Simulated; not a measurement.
# Metal on semiconductor: Si/CaF2/NiSi2, part 5 of 5

Aim: where the metal's Fermi level sits in the semiconductor's gap in Si/CaF2/NiSi2, and what the stack passes. The semiconductor is Si diamond(111), undoped, with its far face capped by hydrogen, and the metal is NiSi2 fluorite(111), with CaF2 fluorite(111) between them (whole trilayers). After relaxation the nearest pair at the metal is Si–F at 3.74 Å, at a slant, too long for a bond. The common net has a side of 3.868 Å, which strains the semiconductor by +0.0 %, the layer between by -0.7 % and the metal by +0.7 %, against typed lattice constants near PBE's. The first steps treat the bulk crystals alone.

PBE DFT, plane waves, PAW files (the session's first sound run).

So far. Step 7 (T(E) from the semiconductor into the metal, atomic …): The semiconductor's channels close between -0.35 and +0.30 eV. In the worse lead the potential repeats within 9.7 meV, which the program lets pass.

### Step 9. The first cell with another functional, cutoff 500 eV

This step: r2SCAN DFT, plane waves, PAW files; ballistic transmission by layer matching between semi-infinite leads.

System of this step: Si/CaF2/NiSi2. The cell holds 53 atoms: 37 Si, 4 F, 2 Ca, 9 Ni and 1 H. Cell: a = 3.868 Å, b = 3.868 Å, c = 95.191 Å, α = 90.0°, β = 90.0°, γ = 120.0°. Regions: left electrode, 20 atoms (20 Si); barrier, 6 atoms (4 F and 2 Ca); right electrode, 26 atoms (17 Si and 9 Ni). Vacuum lies along c.

r2SCAN opens the gap somewhat, so the first cell is run again with it to see how the barriers share the change.

input.yaml reads:

```yaml
crystal:
  lattice:
    - [3.868, 0.0, 0.0]
    - [-1.934, 3.3497862618, 0.0]
    - [0.0, 0.0, 95.190622691]
  atoms:
    - { symbol: Si, position: [0.66666667, 0.33333333, 0.1628311651] }
    - { symbol: Si, position: [0.0, 0.0, 0.1711251386] }
    - { symbol: Si, position: [0.0, 0.0, 0.1960070591] }
    - { symbol: Si, position: [0.33333333, 0.66666667, 0.2043010326] }
    - { symbol: Si, position: [0.33333333, 0.66666667, 0.2291829532] }
    - { symbol: Si, position: [0.66666667, 0.33333333, 0.2374769267] }
    - { symbol: Si, position: [0.66666667, 0.33333333, 0.2623588472] }
    - { symbol: Si, position: [0.0, 0.0, 0.2706528207] }
    - { symbol: Si, position: [0.0, 0.0, 0.2955347412] }
    - { symbol: Si, position: [0.33333333, 0.66666667, 0.3038287147] }
    - { symbol: Si, position: [0.33333333, 0.66666667, 0.3287106352] }
    - { symbol: Si, position: [0.66666667, 0.33333333, 0.3370046087] }
    - { symbol: Si, position: [0.66666667, 0.33333333, 0.3618865293] }
    - { symbol: Si, position: [0.0, 0.0, 0.3701805028] }
    - { symbol: Si, position: [0.0, 0.0, 0.3950624233] }
    - { symbol: Si, position: [0.33333333, 0.66666667, 0.4033563968] }
    - { symbol: Si, position: [0.33333333, 0.66666667, 0.4282383173] }
    - { symbol: Si, position: [0.66666667, 0.33333333, 0.4365322908] }
    - { symbol: Si, position: [0.66666667, 0.33333333, 0.4616045908] }
    - { symbol: Si, position: [0.0, 0.0, 0.4684336343] }
    - { symbol: F, position: [0.33333333, 0.66666667, 0.4998484425] }
    - { symbol: Ca, position: [0.66666667, 0.33333333, 0.5085307353] }
    - { symbol: F, position: [0.0, 0.0, 0.5170126759] }
    - { symbol: F, position: [0.66666667, 0.33333333, 0.533532089] }
    - { symbol: Ca, position: [0.0, 0.0, 0.542046874] }
    - { symbol: F, position: [0.33333333, 0.66666667, 0.5506140182] }
    - { symbol: Si, position: [0.66666667, 0.33333333, 0.5821710751] }
    - { symbol: Ni, position: [0.0, 0.0, 0.5892369592] }
    - { symbol: Si, position: [0.33333333, 0.66666667, 0.5967536876] }
    - { symbol: Si, position: [0.0, 0.0, 0.6132582191] }
    - { symbol: Ni, position: [0.33333333, 0.66666667, 0.6215340025] }
    - { symbol: Si, position: [0.66666667, 0.33333333, 0.6298097858] }
    - { symbol: Si, position: [0.33333333, 0.66666667, 0.6463143173] }
    - { symbol: Ni, position: [0.66666667, 0.33333333, 0.6545901006] }
    - { symbol: Si, position: [0.0, 0.0, 0.6628658839] }
    - { symbol: Si, position: [0.66666667, 0.33333333, 0.6793704155] }
    - { symbol: Ni, position: [0.0, 0.0, 0.6876461988] }
    - { symbol: Si, position: [0.33333333, 0.66666667, 0.6959219821] }
    - { symbol: Si, position: [0.0, 0.0, 0.7124265136] }
    - { symbol: Ni, position: [0.33333333, 0.66666667, 0.7207022969] }
    - { symbol: Si, position: [0.66666667, 0.33333333, 0.7289780803] }
    - { symbol: Si, position: [0.33333333, 0.66666667, 0.7454826118] }
    - { symbol: Ni, position: [0.66666667, 0.33333333, 0.7537583951] }
    - { symbol: Si, position: [0.0, 0.0, 0.7620341784] }
    - { symbol: Si, position: [0.66666667, 0.33333333, 0.7785387099] }
    - { symbol: Ni, position: [0.0, 0.0, 0.7868144933] }
    - { symbol: Si, position: [0.33333333, 0.66666667, 0.7950902766] }
    - { symbol: Si, position: [0.0, 0.0, 0.8115948081] }
    - { symbol: Ni, position: [0.33333333, 0.66666667, 0.8198705914] }
    - { symbol: Si, position: [0.66666667, 0.33333333, 0.8281463747] }
    - { symbol: Si, position: [0.33333333, 0.66666667, 0.8446509063] }
    - { symbol: Ni, position: [0.66666667, 0.33333333, 0.8529266896] }
    - { symbol: H, position: [0.66666667, 0.33333333, 0.1470733104] }
kpoints:
  mp_grid: { grid: [8, 8, 1] }
scf:
  occupations: { method: fermi_dirac, width: 0.1 }
  max_iter: 150
hamiltonian:
  xc: r2scan
efield:
  axis: 3
  dipole_correction: true
output:
  transmission:
    kmesh: [12, 12]
    e_range: [-2.5, 2.5]
    de: 0.05
    leads: [[8, 10], [38, 41]]
  dos: { projected: true, e_range: [-6, 5], de: 0.05 }
  write_potential: true
  write_density: true
  volumetric_format: npy
```

On the command line:

```sh
> dft run input.yaml --threads 8 --pin off --max-ram 24576MiB --backend cpu --events-out ev --progress --plain --runs-dir out
```

Numbers of over 12 decimals in the logs are rounded to 6 here.

What it wrote:

```text
[...]
Crystal: 53 atoms, lattice volume = 1233.382 Å³
Basis set: ecut = 500 eV, 31109 PW (Γ), exchange–correlation on 120×120×2880 points (64 copies of the dense FFT grid, shifted against one another)
Bands: 233, of which v1, the nominal top of the filled ones, is band 180 counted from 1 (179 counted from 0)
Symmetry: 6 space group operations
[...]
k-points: 10 of 64 (time reversal used)
[...]
SCF iter   1: F=—  HF=-83168.992519 eV  |F-HF|=—  |Δ(HF+E_count)|=         —  Δρ=1.16e-2  dr2=4.13e1  dr2_τ=7.93e-1  ethr=1.77e-3  p=-0.023 e·Å  D=-3.36e-3 V/Å  ΔV_dip=0.32 eV  dr2_dipole=9.59e0  V_vac-E_F(+/−)=3.84/3.52 eV  ⟨swp⟩=8.9  Hψ=12282  notcnv=0  defer=97
[...]
SCF iter  18: F=-83169.552324 eV  HF=-83169.552324 eV  |F-HF|=2.96e-8  |Δ(HF+E_count)|=   4.94e-8  Δρ=1.18e-6  dr2=4.34e-8  dr2_τ=5.01e-10  ethr=2.79e-11  p=0.027 e·Å  D=3.89e-3 V/Å  ΔV_dip=-0.37 eV  dr2_dipole=4.57e-9  V_vac-E_F(+/−)=4.01/4.38 eV  ⟨swp⟩=18.1  Hψ=10491  notcnv=0
SCF 1 converged in 18 iterations: F = -83169.552324 eV  dr2 = 4.34e-8
[...]
transmission: 123 of 1197 steps passed
transmission: 249 of 1197 steps passed
[...]
transmission: 1197 of 1197 steps passed
[...]
SCF converged after 18 iterations
Free energy (F): -83169.552324 eV
[...]
Internal energy: -83169.221451 eV  (E = F + TS)
E sigma→0 (E₀):  -83169.386888 eV
Entropy (-TS):   -0.330873 eV (-6.243 meV/atom)
Fermi energy:    4.833250 eV
Dipole field:    D = 0.003925 V/Å  (p = 0.026755 e·Å, saw-weighted, corrected)
Work function:   Φ+ = 4.0094 eV   Φ− = 4.3831 eV
[...]
--- Band table (eV; the first three rows and the last of 10) ---
  k-point 0: bands = [... 176 lower, 5.5704, 5.6896, 5.9334, 5.9334, 5.9718, 6.2389, 6.2506, 6.3060, ... 49 higher]
  k-point 1: bands = [... 176 lower, 5.1999, 5.2287, 5.4561, 5.4850, 5.5451, 5.6558, 5.8190, 5.9667, ... 49 higher]
  k-point 2: bands = [... 176 lower, 4.3958, 4.5787, 4.6979, 4.7533, 4.9433, 4.9552, 5.1520, 5.3460, ... 49 higher]
  k-point 9: bands = [... 176 lower, 3.2173, 3.6615, 3.8504, 4.4502, 4.6075, 4.6327, 5.2738, 5.5803, ... 49 higher]
--- Transmission ---
  basis      : 139 plane waves across, 63 finite elements along
  points     : 19, standing for a mesh of 12 x 12
[...]
channels       : 0.000000e0 a spin
[...]
slowest decay  : 0.0925 /Å at (0.0000, 0.0000)
[...]
channels       : 9.513889e-1 a spin
[...]
slowest decay  : 0.0397 /Å at (0.4167, 0.1667)
  junction   : crystal 0 to crystal 1, 29.71 to 67.03 Å
    transmission   : 0.000000e0 a spin
[...]
```

Run time: 5.7 min. Hardware: 8 threads of Intel Xeon Platinum 8375C at 2.90GHz (Ice Lake), shared host; peak memory 15 GiB.

This step gave:

```
free energy                      : -83169.5523 eV
Fermi energy                     : 4.833 eV
channels of the upper lead       : 0.9514
potential step in the lower lead : 3 meV
potential step in the upper lead : 8.1 meV
work function, upper face        : 4.009 eV
work function, lower face        : 4.383 eV
dipole moment                    : 0.02675 e·Å
dipole field                     : 0.003925 V/Å
```

One spin. The transmission, zone mean by energy, zero at the Fermi level:

```
energy (eV)  transmission, zone mean
     -2.400                   2.9e-6
     -2.200                   2.8e-6
     -2.000                   3.0e-6
     -1.800                   3.2e-6
     -1.600                   3.0e-6
     -1.400                   2.8e-6
     -1.200                   4.0e-6
     -1.000                   2.8e-6
     -0.800                   2.5e-6
     -0.600                   1.6e-6
     -0.400                   2.8e-8
     -0.200                        0
      0.000                        0
      0.200                        0
      0.400                   9.8e-9
      0.600                   3.4e-7
      0.800                   3.0e-7
      1.000                   3.5e-7
      1.200                   6.3e-7
      1.400                   9.6e-7
      1.600                   3.0e-6
      1.800                   2.9e-6
      2.000                   1.6e-4
      2.200                   1.0e-4
      2.400                   1.7e-4
```

One spin. Open channels, zone mean against energy, zero at the Fermi level:

| energy (eV) | lower lead | upper lead |
| --- | --- | --- |
| -2.400 | 1.63 | 1.76 |
| -2.200 | 1.59 | 1.84 |
| -2.000 | 1.47 | 1.80 |
| -1.800 | 1.34 | 1.63 |
| -1.600 | 1.02 | 1.59 |
| -1.400 | 0.729 | 1.31 |
| -1.200 | 0.646 | 1.10 |
| -1.000 | 0.354 | 1.02 |
| -0.800 | 0.312 | 0.938 |
| -0.600 | 0.146 | 0.688 |
| -0.400 | 0.0208 | 0.604 |
| -0.200 | 0 | 0.951 |
| 0.000 | 0 | 0.951 |
| 0.200 | 0 | 1.16 |
| 0.400 | 0.0417 | 1.37 |
| 0.600 | 0.125 | 1.53 |
| 0.800 | 0.333 | 1.67 |
| 1.000 | 0.5 | 1.80 |
| 1.200 | 0.75 | 2.01 |
| 1.400 | 0.944 | 1.67 |
| 1.600 | 1.32 | 1.49 |
| 1.800 | 1.49 | 0.757 |
| 2.000 | 1.99 | 0.938 |
| 2.200 | 2.15 | 2.45 |
| 2.400 | 2.30 | 2.85 |

Projected DOS an atom over height of the atomic layer and energy from the Fermi level. Layers: H Si Si Si Si Si Si Si Si Si Si Si Si Si Si Si Si Si Si Si Si F Ca F F Ca F Si Ni Si Si Ni Si Si Ni Si Si Ni Si Si Ni Si Si Ni Si Si Ni Si Si Ni Si Si Ni; projections on atoms miss part of the total, and the computed bands can run out at the top of the range; a column is the mean of 4 neighbouring layers, the last of those left over.

Values in states/eV, 22 rows by 14 columns, each cell a mean:
```
0.26 0.28 0.27 0.27 0.30 0.11 0.11 0.24 0.26 0.26 0.24 0.24 0.30 0.13
0.31 0.34 0.34 0.35 0.40 0.10 0.10 0.28 0.31 0.32 0.26 0.30 0.32 0.17
0.49 0.56 0.57 0.56 0.61 0.12 0.10 0.29 0.32 0.32 0.27 0.31 0.33 0.14
0.53 0.60 0.60 0.61 0.54 0.12 0.14 0.35 0.40 0.41 0.36 0.42 0.39 0.22
0.44 0.52 0.53 0.52 0.55 0.12 0.11 0.37 0.43 0.38 0.36 0.41 0.31 0.20
0.48 0.61 0.60 0.61 0.57 0.11 0.12 0.37 0.45 0.49 0.43 0.44 0.40 0.40
0.29 0.48 0.46 0.46 0.32 0.05 0.10 0.27 0.29 0.28 0.26 0.33 0.43 0.54
0.13 0.25 0.26 0.25 0.14 0.02 0.10 0.29 0.36 0.37 0.33 0.37 0.46 0.46
0.04 0.12 0.13 0.11 0.05 0.02 0.16 0.36 0.40 0.41 0.38 0.38 0.36 0.32
0.00 0.00 0.00 0.02 0.13 0.22 0.18 0.33 0.31 0.28 0.30 0.31 0.36 0.56
0.00 0.01 0.01 0.02 0.14 0.41 0.07 0.13 0.17 0.20 0.21 0.17 0.21 0.69
0.06 0.10 0.10 0.09 0.08 0.02 0.06 0.14 0.15 0.16 0.15 0.15 0.22 1.08
0.16 0.24 0.24 0.24 0.19 0.05 0.21 0.40 0.27 0.25 0.25 0.27 0.29 2.42
0.37 0.54 0.52 0.55 0.50 0.11 0.16 0.48 0.39 0.39 0.43 0.40 0.35 6.46
0.49 0.63 0.61 0.62 0.66 0.15 0.13 0.77 0.61 0.61 0.82 0.56 0.55 3.86
0.58 0.64 0.68 0.67 0.75 0.17 0.11 1.21 0.62 0.65 0.98 0.68 0.87 1.83
0.54 0.71 0.71 0.69 0.64 0.14 0.12 2.71 1.36 1.35 2.54 1.31 1.31 0.78
0.47 0.60 0.57 0.59 0.64 0.65 0.71 1.63 1.05 1.00 1.78 1.04 1.21 0.53
0.43 0.46 0.47 0.50 0.46 2.32 2.27 0.82 0.62 0.63 0.90 0.64 0.84 0.36
0.45 0.34 0.34 0.32 0.20 0.76 0.83 0.96 0.83 0.85 1.10 0.85 0.87 0.25
0.09 0.14 0.14 0.13 0.14 1.16 1.21 0.91 0.85 0.85 1.01 0.85 0.62 0.10
0.10 0.15 0.14 0.15 0.17 1.11 1.14 0.42 0.48 0.45 0.48 0.47 0.36 0.07
```
Columns: height of the atomic layer (Å) from 16.1 to 81.2 (not evenly spaced); rows upwards: energy from the Fermi level (eV) from -6 to 5.

The semiconductor's channels close between -0.40 and +0.40 eV. In the worse lead the potential repeats within 8.1 meV, which the program lets pass.

### Step 10. A check of the settings

This step: PBE DFT, plane waves, PAW files; ballistic transmission by layer matching between semi-infinite leads; changed: kpoints.mp_grid = "Mp_grid".

This run repeats an earlier one, its twin (the mis run, 6 atomic planes between the electrodes), with two settings changed (kpoints.mp_grid.grid, kpoints.Mp_grid.grid; files written aside). The setting was drawn as a possible misstep, on purpose. Where the input is shown as a difference, that is against the step before, not the twin.

Edit input.yaml of step 9 so:

```diff
@@ -60,3 +60,3 @@
 kpoints:
-  mp_grid: { grid: [8, 8, 1] }
+  Mp_grid: { grid: [8, 8, 1] }
 scf:
@@ -65,3 +65,3 @@
 hamiltonian:
-  xc: r2scan
+  xc: pbe
 efield:
```

What it wrote:

```text
Error: YAML parse error: error: line 61 column 3: unknown field `Mp_grid`, expected one of mp_grid, list, band_path, initial_grid, further_shifts
  --> <input>:61:3
   |
59 |     - { symbol: H, position: [0.66666667, 0.33333333, 0.1470733104]…
60 | kpoints:
61 |   Mp_grid: { grid: [8, 8, 1] }
   |   ^ unknown field `Mp_grid`, expected one of mp_grid, list, band_path, initial_grid, further_shifts
62 | scf:
63 |   occupations: { method: fermi_dirac, width: 0.1 }
   |
```

It took 0.03 s on 8 threads; peak memory 0.028 GiB.

The program refused the input before any cycle.

The program's message: “Error: YAML parse error: error: line 61 column 3: unknown field `Mp_grid`, expected one of mp_grid, list, band_path, initial_grid, further_shifts”

A key was misspelt on purpose.

### Step 11. Summary of results

| Item | Value |
| --- | --- |
| valence edge of the semiconductor lead against the Fermi level, 6 planes | -0.35 eV |
| conduction edge of the semiconductor lead against the Fermi level, 6 planes | +0.30 eV |
| valence edge of the semiconductor lead against the Fermi level, 9 planes | -0.35 eV |
| conduction edge of the semiconductor lead against the Fermi level, 9 planes | +0.30 eV |
| valence edge of the semiconductor lead against the Fermi level, 12 planes | -0.35 eV |
| conduction edge of the semiconductor lead against the Fermi level, 12 planes | +0.30 eV |
| valence edge of the semiconductor lead against the Fermi level, r2SCAN | -0.40 eV |
| conduction edge of the semiconductor lead against the Fermi level, r2SCAN | +0.40 eV |

The metal's Fermi level lies in the gap of the semiconductor, 0.30 eV under the first conduction channel and 0.35 eV over the last valence one, as read in the lead, away from the contact; bands can bend on the way there. The edges are read from the typed mesh and energy grid, to 0.05 eV at best. Adding 6 atomic planes to the layer under the metal moves the conduction edge by +0.00 eV, about one grid step or less. r2SCAN moves the edges to -0.40 and +0.40 eV, 0.80 eV apart on the grid against 0.65 eV. The semiconductor is undoped and only a few nanometres thick, with its far face capped by hydrogen. A semilocal functional narrows gaps, and the two barriers add up to the gap, so their sum is too small. No spin-orbit coupling, phonons, disorder or image charges enter; the interfaces are ordered, one cell wide and lattice-matched by strain. Semilocal gaps are too small, which can bring a band edge of the barrier nearer to the Fermi level than it is.

[Logs are printed without paths, hosts, clocks, repeated set-up lines and the standing remarks that a program may print on its own settings, such as how far it seeks lower states.]

[Hosts, paths, dates, database ids (printed as entryN), source tags and the programs' standing remarks are cut or masked in the printed files.]
